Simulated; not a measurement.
## CaCd2AsP (built on the sites of a database entry of CaCd2P2): phonon inputs changed

Wanted: the effect of changed and faulty phonon settings on CaCd2AsP (built on the sites of a database entry of CaCd2P2).

Program: an electronic-structure code. Level of theory: DFT r2SCAN, scalar-relativistic, plane waves, PAW. Results are calculated unless marked as measured.

The structure was built from a prototype and need not be the compound's stable phase.

## Step 1: Set-up

Symmetry: P3m1, No. 156, trigonal system. Conventional cell: a = 4.348 Å, b = 4.348 Å, c = 7.118 Å, α = 90.00°, β = 90.00°, γ = 120.00°. Nearest to Ca lie 3 P at 3.03 Å and 3 As at 3.04 Å. Cd has 3 As at 2.68 Å and 1 P at 2.77 Å nearest. Nearest to Cd lie 3 P at 2.65 Å and 1 As at 2.88 Å. Nearest to P lie 4 Cd at 2.65 to 2.77 Å and 3 Ca at 3.03 Å. Nearest to As lie 4 Cd at 2.68 to 2.88 Å and 3 Ca at 3.04 Å. Farther neighbours are not listed.

## Step 2: Modes at Γ

The cell comes from relaxations at this level that are not shown. The zone centre comes first: it holds the modes that light can see, as far as symmetry allows. The response to a homogeneous field gives the Born charges and the dielectric tensor.

Contents of input.yaml:

```yaml
crystal:
  lattice:
    - [4.3481356135, 2.9093e-06, 0.0]
    - [-2.1740703263, 3.7655944457, 0.0]
    - [0.0, 0.0, 7.1184589864]
  atoms:
    - { symbol: Ca, position: [0.0, 0.0, 0.0047877467] }
    - { symbol: Cd, position: [0.3333333333, 0.6666666667, 0.6305402024] }
    - { symbol: Cd, position: [0.6666666667, 0.3333333333, 0.3590679835] }
    - { symbol: P, position: [0.3333333333, 0.6666666667, 0.2419037035] }
    - { symbol: As, position: [0.6666666667, 0.3333333333, 0.763700364] }
kpoints:
  mp_grid: { grid: [6, 6, 4] }
hamiltonian:
  xc: r2scan
scf:
  occupations: { method: fixed }
output:
  eigenvalues: true
phonons:
  method: dfpt
  dielectric: true
  rigid_motions: translations
```

On the command line:

```bash
$ dft run input.yaml --threads 8 --pin off --max-ram 14336MiB --backend cpu --events-out ev --progress --plain --runs-dir out
```

Numbers of over 12 decimals in the logs are rounded to 6 here.

The log of the run:

```text
Engine: dft, aarch64-unknown-linux-gnu
Pseudopotentials: kind: paw
Pseudopotential: Ca, paw, valence charge 10, recommended cutoff 500 eV (meta_gga), Ca.paw
Pseudopotential: Cd, paw, valence charge 20, recommended cutoff 500 eV (meta_gga), Cd.paw
Pseudopotential: P, paw, valence charge 5, recommended cutoff 500 eV (meta_gga), P.paw
Pseudopotential: As, paw, valence charge 15, recommended cutoff 500 eV (meta_gga), As.paw
Functional definition: r2SCAN
  parameter k0 = 0.174
  parameter k1 = 0.065
  parameter a1 = 4.9479
  exchange = r2scan_x(k0 = k0, k1 = k1, a1 = a1)
  correlation = r2scan_c
Crystal: 5 atoms, lattice volume = 116.553 Å³
Basis set: ecut = 500 eV, 2947 PW (Γ), exchange–correlation on 192×192×324 points (216 copies of the dense FFT grid, shifted against one another)
Bands: 42, of which v1, the nominal top of the filled ones, is band 35 counted from 1 (34 counted from 0)
Symmetry: 6 space group operations
k-points: 47 of 144 (irreducible under 2 space group operations, time reversal used)
Non-local potential: Ca, projectors of the file, l = 0: 3, l = 1: 2, l = 2: 2
Non-local potential: Cd, projectors of the file, l = 0: 3, l = 1: 2, l = 2: 2, l = 3: 1
Non-local potential: P, projectors of the file, l = 0: 2, l = 1: 2, l = 2: 2
Non-local potential: As, projectors of the file, l = 0: 2, l = 1: 2, l = 2: 3, l = 3: 1
PAW form: soft (Blöchl's): semilocal exchange-correlation on the pseudo side does not see the compensation charge
PAW frozen core: Ca, regenerated for the run's functional (the file was generated under x = pbe(κ = 0.804, μ = 0.219515), c = pbe(β = 0.066725))
PAW frozen core: Cd, regenerated for the run's functional (the file was generated under x = pbe(κ = 0.804, μ = 0.219515), c = pbe(β = 0.066725))
PAW frozen core: P, regenerated for the run's functional (the file was generated under x = pbe(κ = 0.804, μ = 0.219515), c = pbe(β = 0.066725))
PAW frozen core: As, regenerated for the run's functional (the file was generated under x = pbe(κ = 0.804, μ = 0.219515), c = pbe(β = 0.066725))
PAW one-centre angular grid: Ca, 302 points (default); XC on 160 Gauss nodes
PAW one-centre angular grid: Cd, 590 points (default); XC on 160 Gauss nodes
PAW one-centre angular grid: P, 302 points (default); XC on 160 Gauss nodes
PAW one-centre angular grid: As, 590 points (default); XC on 160 Gauss nodes
Initial density: superposition of atomic densities (neutral atoms: chi_scale 0, normalization atom), corrected by the library's trained network
Initial wavefunctions: pseudopotential atomic-orbital guess
Functional: x = r2scan, c = r2scan; τ floored in thin density (d = 2e-4 eV/Å³)
SCF iter   1: F=—  HF=-23985.368835 eV  |F-HF|=—  |Δ(HF+E_count)|=         —  Δρ=6.07e-3  dr2=4.98e-2  dr2_τ=2.85e-2  ethr=1.77e-3  ⟨swp⟩=5.0  Hψ=6454  notcnv=0  defer=213
preconditioner: auto → Resta (q_TF=auto, 2.506 Å⁻¹)  ε∞=3.9  [insulator: Δε(μ)=0.969 eV  Ē_g=13.007 eV  n_scr=34 (ndim 8)  ℏωp=22.3 eV  f_vac=0.032  ε∞_Penn≈3.9]
SCF iter   2: F=—  HF=-23985.418273 eV  |F-HF|=—  |Δ(HF+E_count)|=   4.94e-2  Δρ=3.18e-3  dr2=9.69e-3  dr2_τ=8.06e-4  ethr=7.12e-5  ⟨swp⟩=3.3  Hψ=3785  notcnv=0  defer=235
SCF iter   3: F=—  HF=-23985.418171 eV  |F-HF|=—  |Δ(HF+E_count)|=   1.02e-4  Δρ=1.08e-3  dr2=1.12e-3  dr2_τ=6.91e-5  ethr=1.38e-5  ⟨swp⟩=3.7  Hψ=3096  notcnv=0  defer=235
SCF iter   4: F=—  HF=-23985.418391 eV  |F-HF|=—  |Δ(HF+E_count)|=   2.19e-4  Δρ=2.75e-4  dr2=7.87e-5  dr2_τ=5.70e-6  ethr=1.60e-6  ⟨swp⟩=2.4  Hψ=3207  notcnv=0  defer=235
SCF iter   5: F=—  HF=-23985.418418 eV  |F-HF|=—  |Δ(HF+E_count)|=   2.73e-5  Δρ=9.23e-5  dr2=1.33e-5  dr2_τ=4.95e-7  ethr=1.12e-7  ⟨swp⟩=2.0  Hψ=3098  notcnv=0  defer=235
SCF iter   6: F=—  HF=-23985.418424 eV  |F-HF|=—  |Δ(HF+E_count)|=   6.35e-6  Δρ=3.04e-5  dr2=9.74e-7  dr2_τ=6.91e-8  ethr=1.90e-8  ⟨swp⟩=2.1  Hψ=2854  notcnv=0  defer=234
SCF iter   7: F=—  HF=-23985.418428 eV  |F-HF|=—  |Δ(HF+E_count)|=   3.48e-6  Δρ=6.72e-6  dr2=6.81e-8  dr2_τ=2.29e-9  ethr=1.39e-9  ⟨swp⟩=3.0  Hψ=4251  notcnv=0  defer=224
SCF iter   8: F=—  HF=-23985.418428 eV  |F-HF|=—  |Δ(HF+E_count)|=   2.85e-8  Δρ=2.21e-6  dr2=6.32e-9  dr2_τ=2.12e-10  ethr=9.73e-11  ⟨swp⟩=2.0  Hψ=2749  notcnv=0  defer=220
SCF iter   9: F=—  HF=-23985.418428 eV  |F-HF|=—  |Δ(HF+E_count)|=   1.81e-9  Δρ=4.99e-7  dr2=2.14e-10  dr2_τ=2.36e-11  ethr=9.03e-12  ⟨swp⟩=2.0  Hψ=3312  notcnv=0  defer=218
SCF iter  10: F=-23985.418428 eV  HF=-23985.418428 eV  |F-HF|=0.00e0  |Δ(HF+E_count)|=  1.02e-10  Δρ=9.64e-8  dr2=1.10e-11  dr2_τ=5.16e-13  ethr=1.00e-12  ⟨swp⟩=16.9  Hψ=13296  notcnv=0
SCF 1 converged in 10 iterations: F = -23985.418428 eV  dr2 = 1.10e-11
  greatest PAW one-centre occupation: 1.001 electrons in one spin orbital (limit 2), on the Cd atom at site 2 (counted from 0), in its partial waves of l = 1
DFPT response loops at Γ: preconditioner auto → Resta (q_TF=auto, 2.506 Å⁻¹)  ε∞=7.8 (no band partly filled); β = 1.00, the filter's whole step (`scf.mixing.beta` (0.50) is not read by the response loops at its default; to damp them type it under 1.00, their step now; it binds the ground state too); Broyden in place of MSR1
── the response to a field inside a basis, on 14×14×8 k-points: an SCF that follows is theirs, and a resumed run solves both again ──
Bands: 36, of which v1, the nominal top of the filled ones, is band 35 counted from 1 (34 counted from 0)
k-points: 420
Initial density: handed on by an earlier stage of this run
Initial wavefunctions: pseudopotential atomic-orbital guess (no wavefunctions were taken with the density)
Eigensolver: Dense (420 Hₖ)
SCF iter   1: F=—  HF=-23985.299793 eV  |F-HF|=—  |Δ(HF+E_count)|=         —  Δρ=3.97e-4  dr2=9.74e-5  dr2_τ=3.64e-5  ethr=1.00e-1
preconditioner: auto → Resta (q_TF=auto, 2.506 Å⁻¹)  ε∞=6.1  [insulator: Δε(μ)=1.077 eV  Ē_g=9.152 eV  n_scr=34 (ndim 8)  ℏωp=20.6 eV  f_vac=0.031  ε∞_Penn≈6.1]
SCF iter   2: F=—  HF=-23985.299842 eV  |F-HF|=—  |Δ(HF+E_count)|=   4.92e-5  Δρ=2.01e-4  dr2=2.45e-5  dr2_τ=5.13e-6  ethr=1.39e-7
SCF iter   3: F=—  HF=-23985.299860 eV  |F-HF|=—  |Δ(HF+E_count)|=   1.81e-5  Δρ=5.02e-5  dr2=2.93e-6  dr2_τ=2.09e-7  ethr=3.49e-8
SCF iter   4: F=—  HF=-23985.299861 eV  |F-HF|=—  |Δ(HF+E_count)|=   8.92e-7  Δρ=1.23e-5  dr2=1.94e-7  dr2_τ=1.45e-8  ethr=4.19e-9
SCF iter   5: F=-23985.299861 eV  HF=-23985.299861 eV  |F-HF|=7.91e-9  |Δ(HF+E_count)|=   1.20e-7  Δρ=5.31e-6  dr2=3.96e-8  dr2_τ=2.83e-9  ethr=2.77e-10
SCF 1 converged in 5 iterations: F = -23985.299861 eV  dr2 = 3.96e-8
  greatest PAW one-centre occupation: 1.001 electrons in one spin orbital (limit 2), on the Cd atom at site 1 (counted from 0), in its partial waves of l = 1
DFPT response loops at Γ: preconditioner auto → Resta (q_TF=auto, 2.506 Å⁻¹)  ε∞=7.5 (no band partly filled); β = 1.00, the filter's whole step (`scf.mixing.beta` (0.50) is not read by the response loops at its default; to damp them type it under 1.00, their step now; it binds the ground state too); Broyden in place of MSR1
WARN: field response: ε∞ stands inside a basis, on 14×14×8 points; the force constants stand on the 6×6×4 k-mesh, whose period is 8.52 times the interband length at k = (0.0000, 0.0000, 0.0000), direct gap 0.983 eV, under 14: take them and everything formed from them as unconverged, and compare with a denser kpoints.mp_grid
SCF converged after 10 iterations
Free energy (F): -23985.418428 eV
Harris-Foulkes:  -23985.418428 eV  (|F-HF|=0.00e0)
Internal energy: -23985.418428 eV  (E = F + TS)
E sigma→0 (E₀):  -23985.418428 eV
Fermi energy:    9.870921 eV
--- Per-component energies (eV) ---
  E_band       = -1350.234998
  E_kinetic    = 1462.176710
  E_local      = -10483.597984  (includes V_loc(G=0)·N_el)
  E_nonlocal   = -506.014693
  E_hartree    = 4965.037515
  E_xc         = -607.852265
  E_vxc        = -837.476485  (∫ρ·V_xc dr)
  E_paw        = -11498.001062  (= ΣΔE_a)
  E_vpaw       = -969.022090  (= ΣTr[D̂ρ^β])
  E_aug_tail   = 0.000003  (compensation charges beyond the density's cutoff)
  E_vtau       = 53.624441  (kinetic-family band-sum trace: ∫τ·v_τ [+ j·A + Jᵃ·Aᵃ] dr)
  E_ewald      = -7314.268194
  E_core_change = -2.898457  (= ΣΔE_core)
  E_smearing   = -0.000000  (= −TS)
  E_closure    = -0.000000  (closes the sum)
  Σ components = -23985.418428   (vs F -23985.418428, Δ=0.00e0)
--- Band table (eV; the first three rows and the last of 47) ---
  k-point 0: bands = [... 31 lower, 8.5746, 9.7364, 9.8709, 9.8709, 10.8542, 11.1670, 12.6566, 12.8728, ... 3 higher]
  k-point 1: bands = [... 31 lower, 8.6990, 8.7300, 9.6500, 9.6500, 11.0496, 11.7890, 12.9455, 12.9455, ... 3 higher]
  k-point 2: bands = [... 31 lower, 8.9094, 8.9094, 9.3531, 9.3531, 11.1165, 11.9797, 12.9453, 12.9453, ... 3 higher]
  k-point 46: bands = [... 31 lower, 6.9260, 7.2764, 8.0169, 8.3481, 12.2097, 12.6392, 13.1511, 13.8336, ... 3 higher]
--- Phonons (Γ-DFPT): 10 representative perturbations + reference, on 47 of 144 k-points (Σ response iterations 81) ---
  k mesh reduced under 2 symmetry operations, with k and −k counted as one. Each operation leaves every solved perturbation unchanged. A smaller set is not considered because the functional reads the kinetic-energy density
  ASR residual: 1.118e-4 → 0.000e0 eV/Å²; symmetrization residual: 3.743e-4 eV/Å²
  ASR residual per site (eV/Å²): 1.12e-4 2.44e-5 1.93e-5 7.90e-5 2.96e-5
  Γ frequencies (cm⁻¹): 0.00 0.00 0.00 70.89 70.89 98.87 130.34 130.34 136.22 175.46 175.46 193.81 222.59 225.37 225.37
  ε∞ (high-frequency dielectric tensor):
       10.864108    -0.000000     0.000000
       -0.000000    10.864108    -0.000000
        0.000000    -0.000000    10.329147
  ε⁰ (static dielectric tensor: ions relaxed, cell fixed):
       19.169739    -0.000000     0.000000
       -0.000000    19.169739    -0.000000
        0.000000    -0.000000    24.426363
  ε⁰ − ε∞ (ionic part):
        8.305632    -0.000000     0.000000
       -0.000000     8.305632     0.000000
        0.000000     0.000000    14.097216
  softest optical mode at Γ: 70.89 cm⁻¹; the repairs (sum rule, projections) moved no ω² at Γ by more than (7.07 cm⁻¹)²
  Born effective charges Z* (e; rows j = field, columns β = displacement):
    site 0:
         2.51688   -0.00000    0.00000
        -0.00000    2.51688   -0.00000
         0.00000    0.00000    3.16916
    site 1:
         2.13843   -0.00000    0.00000
        -0.00000    2.13843   -0.00000
         0.00000   -0.00000    1.66553
    site 2:
         2.15104   -0.00000    0.00000
        -0.00000    2.15104   -0.00000
         0.00000   -0.00000    1.86980
    site 3:
        -3.47434    0.00000   -0.00000
         0.00000   -3.47434    0.00000
        -0.00000    0.00000   -3.47231
    site 4:
        -3.33201    0.00000   -0.00000
         0.00000   -3.33201    0.00000
        -0.00000    0.00000   -3.23218
  Z* charge neutrality: 4.549e-3 e pre-enforcement
  solved inside a basis spanned on kpoints, on 14×14×8 k-points transformed towards the longest dipole: ε∞ is read to err by 5.8e-2, Z* by 3.4e-2 e (field_mesh: kpoints solves on kpoints); Z* is corrected for what the basis lacks
  optical modes at Γ without the LO–TO term, one row a degenerate level:
      ω (cm⁻¹)  modes    IR ((D/Å)²/amu)
         70.89      2             0.0019
         98.87      1             0.2705
        130.34      2             0.2793
        136.22      1             9.8788
        175.46      2            14.8414
        193.81      1             4.0870
        222.59      1             5.0297
        225.37      2            20.7664
  optical modes at Γ + LO–TO along q̂ = [1.0000, 0.0000, 0.0000]:
      ω (cm⁻¹)  modes    IR ((D/Å)²/amu)
         70.89      1             0.0010
         70.90      1             0.0003
         98.87      1             0.2705
        130.34      1             0.1396
        130.71      1             0.0236
        136.22      1             9.8788
        175.46      1             7.4207
        190.92      1             1.2485
[...]
optical modes at Γ + LO–TO along q̂ = [0.0000, 1.0000, 0.0000]:
      ω (cm⁻¹)  modes    IR ((D/Å)²/amu)
[...]
193.81      1             4.0870
        222.59      1             5.0297
        225.37      1            10.3832
        274.33      1            16.6722
  optical modes at Γ + LO–TO along q̂ = [0.0000, 0.0000, 1.0000]:
      ω (cm⁻¹)  modes    IR ((D/Å)²/amu)
         70.89      2             0.0019
         99.56      1             0.0217
        130.34      2             0.2793
        164.50      1             1.7270
        175.46      2            14.8414
        205.91      1             1.0949
        225.37      2            20.7664
        264.96      1            16.4224
```

The job ended after 6.3 min (8 threads of Arm Neoverse V2, shared host; peak memory 6.4 GiB; 49 min of CPU time).

This step gave:

```
gap on the k-mesh                                       : 0.9833 eV
volume per atom                                         : 23.31 Å³
sum-rule residual before enforcement                    : 1.12e-4 eV/Å²
miss of the charge sum rule                             : 0.004549 e
estimated error of the dielectric tensor                : 0.05815
estimated error of the Born charges                     : 0.03414 e
point group                                             : 3m
highest optical mode at the zone centre (no LO-TO term) : 225.4 cm⁻¹
lowest optical zone-centre mode                         : 70.89 cm⁻¹
mean high-frequency dielectric constant                 : 10.69
largest Born charge (third of the trace)                : -3.474 e
mean static dielectric constant                         : 20.92
top of the zone-centre spectrum with the field          : 274.3 cm⁻¹
```

Without the LO-TO term. Patterns of degenerate modes are one choice out of their space. Modes at Γ, with each element's share of the kinetic energy:

| mode | frequency (cm⁻¹) | symmetry | Ca % | Cd % | P % | As % |
| --- | --- | --- | --- | --- | --- | --- |
| 1 | 0.0 | acoustic | 11 | 61 | 8 | 20 |
| 2 | 0.0 | acoustic | 11 | 61 | 8 | 20 |
| 3 | 0.0 | acoustic | 11 | 61 | 8 | 20 |
| 4 | 70.9 | E | 0 | 77 | 8 | 15 |
| 5 | 70.9 | E | 0 | 77 | 8 | 15 |
| 6 | 98.9 | A1 | 0 | 99 | 1 | 0 |
| 7 | 130.3 | E | 72 | 24 | 1 | 3 |
| 8 | 130.3 | E | 72 | 24 | 1 | 3 |
| 9 | 136.2 | A1 | 2 | 25 | 6 | 66 |
| 10 | 175.5 | E | 14 | 24 | 0 | 62 |
| 11 | 175.5 | E | 14 | 24 | 0 | 62 |
| 12 | 193.8 | A1 | 87 | 13 | 0 | 0 |
| 13 | 222.6 | A1 | 0 | 2 | 84 | 14 |
| 14 | 225.4 | E | 3 | 14 | 82 | 1 |
| 15 | 225.4 | E | 3 | 14 | 82 | 1 |

Displacements in mode 4 (70.9 cm⁻¹), the largest set to 1:
```
Ca1  0.06  0.03  0.00
Cd2 -0.79 -0.43  0.00
Cd3  1.00  0.55  0.00
P4   0.80  0.44  0.00
As5 -0.68 -0.37  0.00
```

Displacements in mode 12 (193.8 cm⁻¹), the largest set to 1:
```
Ca1  0.00  0.00  1.00
Cd2  0.00  0.00 -0.16
Cd3  0.00  0.00 -0.17
P4   0.00  0.00 -0.06
As5  0.00  0.00 -0.02
```

Before it was imposed, the acoustic sum rule was missed by 1.1e-4 eV/Å² and the charge sum rule by 0.0045 e. Small misses are needed for a sound result but don't prove that mesh and cutoff are converged. The lowest optical mode is real, 70.9 cm⁻¹.

The log warns of the k mesh: “the force constants stand on the 6×6×4 k-mesh, whose period is 8.52 times the interband length at k = (0.0000, 0.0000, 0.0000), direct gap 0.983 eV, under 14: take them and everything formed from them as unconverged”.

(Continued in part 2 of 2.)

[Logs are printed without paths, hosts, clocks, repeated set-up lines and the standing remarks that a program may print on its own settings, such as how far it seeks lower states.]

[Hosts, paths, dates, database ids (printed as entryN), source tags and the programs' standing remarks are cut or masked in the printed files.]
